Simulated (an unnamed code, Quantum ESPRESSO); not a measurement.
# Ca(111), 4 layers, one monolayer of Cl on fcc sites: capacitance across a vacuum gap, part 6 of 7

Aim: potential against charge for Ca(111), 4 layers, one monolayer of Cl on fcc sites facing a metal electrode, and the capacitance that follows.

Quantum ESPRESSO 7.5; plane-wave DFT, PBE, GBRV ultrasoft pseudopotentials; geometry by the unnamed code with PAW datasets.

So far. Step 10 (Self-consistent run: constant Fermi level -4.5 eV): Gauss's law asks for a slope of 180.95 q/A = 0.078 eV/Å in the gap; the run gives 0.078. Step 11 (Ground state: constant Fermi level -5.5 eV): Gauss's law asks for a slope of 180.95 q/A = 0.254 eV/Å in the gap; the run gives 0.253.

## 12. SCF with pw.x: between two electrodes with a field of 0.002 Ry/bohr

bc2 puts electrodes at both ends of the cell; esm_efield times the cell length sets the bias between them, and the slab stays neutral.

File bc2.in:

```
&control
  prefix = 'bc2'
  outdir = './out'
  pseudo_dir = './pseudo'
  calculation = 'scf'
  tprnfor = .true.
/
&system
  ibrav = 0
  nat = 5
  ntyp = 2
  ecutwfc = 40
  ecutrho = 200
  occupations = 'smearing'
  smearing = 'mv'
  degauss = 0.02
  assume_isolated = 'esm'
  esm_bc = 'bc2'
  esm_efield = 0.002
/
&electrons
  conv_thr = 1e-07
  mixing_beta = 0.4
  electron_maxstep = 120
  mixing_mode = 'local-TF'
/
ATOMIC_SPECIES
  Ca  40.0780  ca_pbe_v1.uspp.F.UPF
  Cl  35.4500  cl_pbe_v1.4.uspp.F.UPF
CELL_PARAMETERS angstrom
  3.94565583902055 0.00000000000000 0.00000000000000
  1.97282791951028 3.41703819118220 0.00000000000000
  0.00000000000000 0.00000000000000 27.66484350620000
ATOMIC_POSITIONS crystal
  Ca  -0.000000000000 -0.000000000000 -0.203262978174
  Ca  0.333333333333 0.333333333333 -0.086811406674
  Ca  0.666666666667 0.666666666667 0.029170574045
  Ca  -0.000000000000 -0.000000000000 0.148249981518
  Cl  0.333333333333 0.333333333333 0.203262978174
K_POINTS automatic
  6 6 1 0 0 0
```

Command:

```sh
$ OMP_NUM_THREADS=1 mpirun -n 2 pw.x -nk 2 -in bc2.in > bc2.out
```

Output:

```text
[banner, memory and clock lines left out]
Program PWSCF v.7.5 starts
[citation notice left out]

[...]
Message from routine setup:
[...]
bravais-lattice index     =            0
     lattice parameter (alat)  =       7.4562  a.u.
     unit-cell volume          =    2517.0617 (a.u.)^3
     number of atoms/cell      =            5
     number of atomic types    =            2
     number of electrons       =        47.00
     number of Kohn-Sham states=           29
     kinetic-energy cutoff     =      40.0000  Ry
     charge density cutoff     =     200.0000  Ry
     scf convergence threshold =      1.0E-07
     mixing beta               =       0.4000
     number of iterations used =            8  local-TF  mixing
     Exchange-correlation=  SLA  PW   PBX  PBC
                           (   1   4   3   4   0   0   0)

     Effective Screening Medium Method
     Boundary Conditions: Metal-Slab-Metal
     total charge in unit cell        =   0.0000
     field strength                   =   0.0020 Ry/a.u.
     grid points for fit at edges     =        4

[...]
PseudoPot. # 1 for Ca read from file:
     ./pseudo/ca_pbe_v1.uspp.F.UPF
     Pseudo is Ultrasoft + core correction, Zval = 10.0
     Generated by new atomic code, or converted to UPF format
     Using radial grid of  845 points,  6 beta functions with:
                l(1) =   0
                l(2) =   0
                l(3) =   1
                l(4) =   1
                l(5) =   2
                l(6) =   2
     Q(r) pseudized with  8 coefficients,  rinner =    1.500   1.500   1.500
                                                       1.500   1.500

     PseudoPot. # 2 for Cl read from file:
     ./pseudo/cl_pbe_v1.4.uspp.F.UPF
     Pseudo is Ultrasoft + core correction, Zval =  7.0
     Generated by new atomic code, or converted to UPF format
     Using radial grid of  909 points,  6 beta functions with:
                l(1) =   0
                l(2) =   0
                l(3) =   1
                l(4) =   1
                l(5) =   2
                l(6) =   2
     Q(r) pseudized with  8 coefficients,  rinner =    1.300   1.300   1.300
                                                       1.300   1.300

     atomic species   valence    mass     pseudopotential
     Ca               10.00    40.07800     Ca( 1.00)
     Cl                7.00    35.45000     Cl( 1.00)

      6 Sym. Ops. (no inversion) found

[...]
number of k points=     7  Marzari-Vanderbilt smearing, width (Ry)=  0.0200
[...]
Dense  grid:   120235 G-vectors     FFT dimensions: (  36,  36, 240)

     Smooth grid:    85705 G-vectors     FFT dimensions: (  30,  30, 216)

     Initial potential from superposition of free atoms

     starting charge      46.9782, renormalised to      47.0000

     negative rho (up, down):  1.475E-02 0.000E+00
     Starting wfcs are   44 randomized atomic wfcs

     Self-consistent Calculation

     iteration #  1     ecut=    40.00 Ry     beta= 0.40
     Davidson diagonalization with overlap
     ethr =  1.00E-02,  avg # of iterations =  1.0

     negative rho (up, down):  1.567E-02 0.000E+00

     total energy              =    -332.99336566 Ry
     estimated scf accuracy    <       0.49360941 Ry

     iteration #  2     ecut=    40.00 Ry     beta= 0.40
[...]
negative rho (up, down):  1.577E-02 0.000E+00

[...]
total energy              =    -333.16274614 Ry
     estimated scf accuracy    <       0.52083435 Ry

     iteration #  3     ecut=    40.00 Ry     beta= 0.40
[...]
negative rho (up, down):  1.608E-02 0.000E+00

[...]
total energy              =    -333.13378103 Ry
     estimated scf accuracy    <       0.43849106 Ry

     iteration #  4     ecut=    40.00 Ry     beta= 0.40
[...]
negative rho (up, down):  1.589E-02 0.000E+00

[...]
total energy              =    -333.14259501 Ry
     estimated scf accuracy    <       0.04636379 Ry

     iteration #  5     ecut=    40.00 Ry     beta= 0.40
[...]
c_bands:  3 eigenvalues not converged
     c_bands:  3 eigenvalues not converged
     c_bands:  3 eigenvalues not converged
[...]
negative rho (up, down):  1.522E-02 0.000E+00

[...]
total energy              =    -333.19899973 Ry
     estimated scf accuracy    <       0.13315695 Ry

     iteration #  6     ecut=    40.00 Ry     beta= 0.40
[...]
negative rho (up, down):  1.491E-02 0.000E+00

[...]
total energy              =    -333.20356999 Ry
     estimated scf accuracy    <       0.02122563 Ry

[...]
iteration # 34     ecut=    40.00 Ry     beta= 0.40
[...]
negative rho (up, down):  1.459E-02 0.000E+00

[...]
total energy              =    -333.20574156 Ry
     estimated scf accuracy    <       0.00000041 Ry

     iteration # 35     ecut=    40.00 Ry     beta= 0.40
[...]
negative rho (up, down):  1.460E-02 0.000E+00

[...]
total energy              =    -333.20573468 Ry
     estimated scf accuracy    <       0.00000042 Ry

     iteration # 36     ecut=    40.00 Ry     beta= 0.40
[...]
negative rho (up, down):  1.461E-02 0.000E+00

[...]
total energy              =    -333.20573195 Ry
     estimated scf accuracy    <       0.00000038 Ry

     iteration # 37     ecut=    40.00 Ry     beta= 0.40
[...]
negative rho (up, down):  1.461E-02 0.000E+00

[...]
End of self-consistent calculation

          k = 0.0000 0.0000 0.0000 ( 10791 PWs)   bands (ev):

   -45.1233 -44.9080 -44.7271 -44.7144 -26.1531 -26.0220 -26.0220 -25.9125
   -25.8780 -25.8780 -25.7189 -25.6722 -25.6722 -25.6534 -25.6482 -25.6482
   -19.4946  -8.1803  -7.3621  -7.3621  -6.3788  -5.6895  -4.6624  -3.3810
    -2.3132  -1.5954  -0.9198  -0.4325  -0.4308

          k = 0.0000 0.1925 0.0000 ( 10807 PWs)   bands (ev):

   -45.1214 -44.9057 -44.7249 -44.7126 -26.1498 -26.0454 -26.0276 -25.9227
   -25.8928 -25.8848 -25.7156 -25.6943 -25.6782 -25.6723 -25.6535 -25.6515
   -19.4501  -8.0523  -7.7208  -7.4140  -5.9798  -5.3088  -4.3082  -3.1315
    -2.1731  -1.5550  -1.0941  -0.9523  -0.8811

[...]
the Fermi energy is    -2.6092 ev

!    total energy              =    -333.20573180 Ry
     estimated scf accuracy    <       0.00000005 Ry
     smearing contrib. (-TS)   =      -0.00438829 Ry
     internal energy E=F+TS    =    -333.20134351 Ry

     The total energy is F=E-TS. E is the sum of the following terms:
     one-electron contribution =  -10120.97356265 Ry
     hartree contribution      =    5051.35384509 Ry
     xc contribution           =     -56.61512911 Ry
     ewald contribution        =    4793.03350315 Ry

     convergence has been achieved in  37 iterations

     negative rho (up, down):  1.461E-02 0.000E+00

     Forces acting on atoms (cartesian axes, Ry/au):

     atom    1 type  1   force =     0.00000000    0.00000000    0.00304049
     atom    2 type  1   force =    -0.00000000   -0.00000000   -0.00287463
     atom    3 type  1   force =     0.00000000    0.00000000   -0.00017591
     atom    4 type  1   force =     0.00000000    0.00000000   -0.00196433
     atom    5 type  2   force =     0.00000000    0.00000000    0.00236936

     Total force =     0.005197     Total SCF correction =     0.000695
     SCF correction compared to forces is large: reduce conv_thr to get better values

[...]
```

This step gave:

```
Fermi energy                                                   : -2.609 eV
slope of the potential below                                   : -0.1856 eV/Å
vacuum line at the lower end of the cell, over the Fermi level : 4.033 eV
slope of the potential above                                   : -0.1849 eV/Å
vacuum line at the upper end of the cell, over the Fermi level : 2.609 eV
```

The potential energy, planar mean oscillates, so the rows of the table below give means over windows of 1 Å about each position, cut where the curve ends. Its maxima inside the range that stand out by 2 % of the span (Å: eV): -4.0: 1.66, -0.8: 1.73, 2.4: 2.03, 5.0: -4.26, 7.6: 3.71. Its minima: -5.7: -11.5, -2.4: -11.4, 0.8: -11.5, 4.2: -11.9, 5.5: -10.6.

Electrostatic potential energy of an electron; zero at the Fermi level. The potential energy, planar mean by z; means over each step:

z (Å), potential energy, planar mean (eV) and a bar from the least value:
```
      -13        3.9 ##############################
      -12        3.7 ##############################
      -11        3.5 #############################
      -10        3.3 #############################
       -9        3.1 ############################
       -8        2.6 ###########################
       -7        0.7 #######################
       -6       -7.5 #####
       -5       -4.5 ###########
       -4        1.3 ########################
       -3       -4.8 ###########
       -2       -7.0 ######
       -1        1.1 ########################
        0       -2.5 ################
        1       -8.8 ##
        2        0.6 #######################
        3        0.0 #####################
        4       -9.6 
        5       -6.5 #######
        6       -4.8 ###########
        7        3.3 #############################
        8        3.7 ##############################
        9        3.5 #############################
       10        3.3 #############################
       11        3.1 ############################
       12        2.9 ############################
       13        2.8 ############################
```

The set field of 0.051 V/Å over 27.7 Å is a bias of 1.42 V; the two ends of the cell differ by 1.42 eV. The slope in the vacuum is 0.185 eV/Å in size, more than the set field: the sheet's own dipole step, 1.09 eV at zero charge, adds to what the vacuum must drop, and the slab carries little of it.

## 13. Self-consistent run, with smearing = mp, degauss = 0.05, mixing_mode = plain and mixing_beta = 0.7 and more

How much does a setting matter? One run is repeated with a change.

File q3.w0.in:

```
&control
  prefix = 'q3.w0'
  outdir = './out'
  pseudo_dir = './pseudo'
  calculation = 'scf'
  tprnfor = .true.
/
&system
  ibrav = 0
  nat = 5
  ntyp = 2
  ecutwfc = 40
  ecutrho = 200
  occupations = 'smearing'
  smearing = 'mp'
  degauss = 0.05
  assume_isolated = 'esm'
  esm_bc = 'bc3'
  tot_charge = 0.0202
/
&electrons
  conv_thr = 1e-08
  mixing_beta = 0.7
  electron_maxstep = 100
  mixing_mode = 'plain'
/
ATOMIC_SPECIES
  Ca  40.0780  ca_pbe_v1.uspp.F.UPF
  Cl  35.4500  cl_pbe_v1.4.uspp.F.UPF
CELL_PARAMETERS angstrom
  3.94565583902055 0.00000000000000 0.00000000000000
  1.97282791951028 3.41703819118220 0.00000000000000
  0.00000000000000 0.00000000000000 27.66484350620000
ATOMIC_POSITIONS crystal
  Ca  -0.000000000000 -0.000000000000 -0.123620380539
  Ca  0.333333333333 0.333333333333 -0.007168809039
  Ca  0.666666666667 0.666666666667 0.108813171680
  Ca  -0.000000000000 -0.000000000000 0.227892579153
  Cl  0.333333333333 0.333333333333 0.282905575809
K_POINTS automatic
  6 6 1 0 0 0
```

Command:

```sh
$ OMP_NUM_THREADS=1 mpirun -n 2 pw.x -nk 2 -in q3.w0.in > q3.w0.out
```

Output:

```text
[banner, memory and clock lines left out]
Program PWSCF v.7.5 starts
[citation notice left out]

[...]
Message from routine setup:
[...]
bravais-lattice index     =            0
     lattice parameter (alat)  =       7.4562  a.u.
     unit-cell volume          =    2517.0617 (a.u.)^3
     number of atoms/cell      =            5
     number of atomic types    =            2
     number of electrons       =        46.98
     number of Kohn-Sham states=           28
     kinetic-energy cutoff     =      40.0000  Ry
     charge density cutoff     =     200.0000  Ry
     scf convergence threshold =      1.0E-08
     mixing beta               =       0.7000
     number of iterations used =            8  plain     mixing
     Exchange-correlation=  SLA  PW   PBX  PBC
                           (   1   4   3   4   0   0   0)

     Effective Screening Medium Method
     Boundary Conditions: Vacuum-Slab-Metal
     total charge in unit cell        =   0.0202
     grid points for fit at edges     =        4

[...]
PseudoPot. # 1 for Ca read from file:
     ./pseudo/ca_pbe_v1.uspp.F.UPF
     Pseudo is Ultrasoft + core correction, Zval = 10.0
     Generated by new atomic code, or converted to UPF format
     Using radial grid of  845 points,  6 beta functions with:
                l(1) =   0
                l(2) =   0
                l(3) =   1
                l(4) =   1
                l(5) =   2
                l(6) =   2
     Q(r) pseudized with  8 coefficients,  rinner =    1.500   1.500   1.500
                                                       1.500   1.500

     PseudoPot. # 2 for Cl read from file:
     ./pseudo/cl_pbe_v1.4.uspp.F.UPF
     Pseudo is Ultrasoft + core correction, Zval =  7.0
     Generated by new atomic code, or converted to UPF format
     Using radial grid of  909 points,  6 beta functions with:
                l(1) =   0
                l(2) =   0
                l(3) =   1
                l(4) =   1
                l(5) =   2
                l(6) =   2
     Q(r) pseudized with  8 coefficients,  rinner =    1.300   1.300   1.300
                                                       1.300   1.300

     atomic species   valence    mass     pseudopotential
     Ca               10.00    40.07800     Ca( 1.00)
     Cl                7.00    35.45000     Cl( 1.00)

      6 Sym. Ops. (no inversion) found

[...]
number of k points=     7  Methfessel-Paxton smearing, width (Ry)=  0.0500
[...]
Dense  grid:   120235 G-vectors     FFT dimensions: (  36,  36, 240)

     Smooth grid:    85705 G-vectors     FFT dimensions: (  30,  30, 216)

     Initial potential from superposition of free atoms

     starting charge      46.9782, renormalised to      46.9798

     negative rho (up, down):  1.513E-02 0.000E+00
     Starting wfcs are   44 randomized atomic wfcs

     Self-consistent Calculation

     iteration #  1     ecut=    40.00 Ry     beta= 0.70
     Davidson diagonalization with overlap
     ethr =  1.00E-02,  avg # of iterations =  1.0

     negative rho (up, down):  1.574E-02 0.000E+00

     total energy              =    -332.09376084 Ry
     estimated scf accuracy    <       0.86439452 Ry

     iteration #  2     ecut=    40.00 Ry     beta= 0.70
[...]
c_bands:  2 eigenvalues not converged
     c_bands:  3 eigenvalues not converged
     c_bands:  5 eigenvalues not converged
     c_bands:  5 eigenvalues not converged
[...]
negative rho (up, down):  1.578E-02 0.000E+00

[...]
total energy              =    -317.12344535 Ry
     estimated scf accuracy    <     294.61202562 Ry

     iteration #  3     ecut=    40.00 Ry     beta= 0.70
[...]
c_bands:  3 eigenvalues not converged
     c_bands:  3 eigenvalues not converged
     c_bands:  2 eigenvalues not converged
[...]
negative rho (up, down):  1.569E-02 0.000E+00

[...]
total energy              =    -331.53656446 Ry
     estimated scf accuracy    <      24.40399564 Ry

     iteration #  4     ecut=    40.00 Ry     beta= 0.70
[...]
c_bands:  5 eigenvalues not converged
     c_bands:  2 eigenvalues not converged
     c_bands:  4 eigenvalues not converged
[...]
negative rho (up, down):  1.559E-02 0.000E+00

[...]
total energy              =    -332.50610397 Ry
     estimated scf accuracy    <       6.56392695 Ry

     iteration #  5     ecut=    40.00 Ry     beta= 0.70
[...]
negative rho (up, down):  1.539E-02 0.000E+00

[...]
total energy              =    -332.84198791 Ry
     estimated scf accuracy    <       1.79193224 Ry

     iteration #  6     ecut=    40.00 Ry     beta= 0.70
[...]
negative rho (up, down):  1.527E-02 0.000E+00

[...]
total energy              =    -332.85003622 Ry
     estimated scf accuracy    <       3.99116581 Ry

[...]
iteration # 48     ecut=    40.00 Ry     beta= 0.70
[...]
negative rho (up, down):  1.497E-02 0.000E+00

[...]
total energy              =    -333.19705990 Ry
     estimated scf accuracy    <       0.00000003 Ry

     iteration # 49     ecut=    40.00 Ry     beta= 0.70
[...]
negative rho (up, down):  1.497E-02 0.000E+00

[...]
total energy              =    -333.19705953 Ry
     estimated scf accuracy    <       0.00000005 Ry

     iteration # 50     ecut=    40.00 Ry     beta= 0.70
[...]
negative rho (up, down):  1.497E-02 0.000E+00

[...]
total energy              =    -333.19705943 Ry
     estimated scf accuracy    <       0.00000004 Ry

     iteration # 51     ecut=    40.00 Ry     beta= 0.70
[...]
negative rho (up, down):  1.497E-02 0.000E+00

[...]
End of self-consistent calculation

          k = 0.0000 0.0000 0.0000 ( 10791 PWs)   bands (ev):

   -48.0906 -47.8240 -47.6929 -47.6851 -29.1190 -28.9875 -28.9875 -28.8244
   -28.7942 -28.7942 -28.6888 -28.6341 -28.6341 -28.6236 -28.6180 -28.6180
   -22.2626 -10.9486 -10.1350 -10.1350  -9.3332  -8.6406  -7.6178  -6.3202
    -5.3062  -4.5720  -3.8559  -3.3559

          k = 0.0000 0.1925 0.0000 ( 10807 PWs)   bands (ev):

   -48.0887 -47.8217 -47.6907 -47.6835 -29.1157 -29.0108 -28.9931 -28.8367
   -28.8068 -28.8009 -28.6850 -28.6574 -28.6415 -28.6402 -28.6232 -28.6217
   -22.2182 -10.8173 -10.4913 -10.1857  -8.9347  -8.2605  -7.2649  -6.0807
    -5.1517  -4.5239  -4.0323  -3.8576

[...]
the Fermi energy is    -5.5881 ev

!    total energy              =    -333.19705939 Ry
     estimated scf accuracy    <          4.2E-09 Ry
     smearing contrib. (-TS)   =      -0.00119854 Ry
     internal energy E=F+TS    =    -333.19586086 Ry

     The total energy is F=E-TS. E is the sum of the following terms:
     one-electron contribution =  -20007.77206342 Ry
     hartree contribution      =    9989.69647630 Ry
     xc contribution           =     -56.59594790 Ry
     ewald contribution        =    9741.47567415 Ry

     convergence has been achieved in  51 iterations

     negative rho (up, down):  1.497E-02 0.000E+00

     Forces acting on atoms (cartesian axes, Ry/au):

     atom    1 type  1   force =     0.00000000    0.00000000    0.00360281
     atom    2 type  1   force =     0.00000000    0.00000000   -0.00341638
     atom    3 type  1   force =     0.00000000    0.00000000   -0.00007056
     atom    4 type  1   force =     0.00000000    0.00000000    0.00344151
     atom    5 type  2   force =     0.00000000    0.00000000   -0.00361897

     Total force =     0.007043     Total SCF correction =     0.000293

[...]
```

The changed values were drawn from a wide range, not chosen for quality; the comparison shows what they did here together.

Beside the run it was changed from:

```
                                                           quantity  this run  unchanged run  difference
vacuum line at the upper end of the cell, over the Fermi level (eV)     5.587          5.597     -0.0094
vacuum line at the lower end of the cell, over the Fermi level (eV)     3.008          2.974       0.034
                                                     SCF iterations        51             46
```

This run starts from superposed atoms, the unchanged one from a saved density, so their iteration counts don't compare.

Levels move by up to 34 meV, a modest change.

(Continued in part 7 of 7.)

[Logs are printed without paths, hosts, clocks, repeated set-up lines and the standing remarks that a program may print on its own settings, such as how far it seeks lower states.]

[Hosts, paths, dates, database ids (printed as entryN), source tags and the programs' standing remarks are cut or masked in the printed files.]

[Maps of the electrostatic potential energy from the unnamed code leave out the sawtooth potential of an applied field or a dipole correction, so their vacuum need not be flat; planar profiles and work functions include it.]
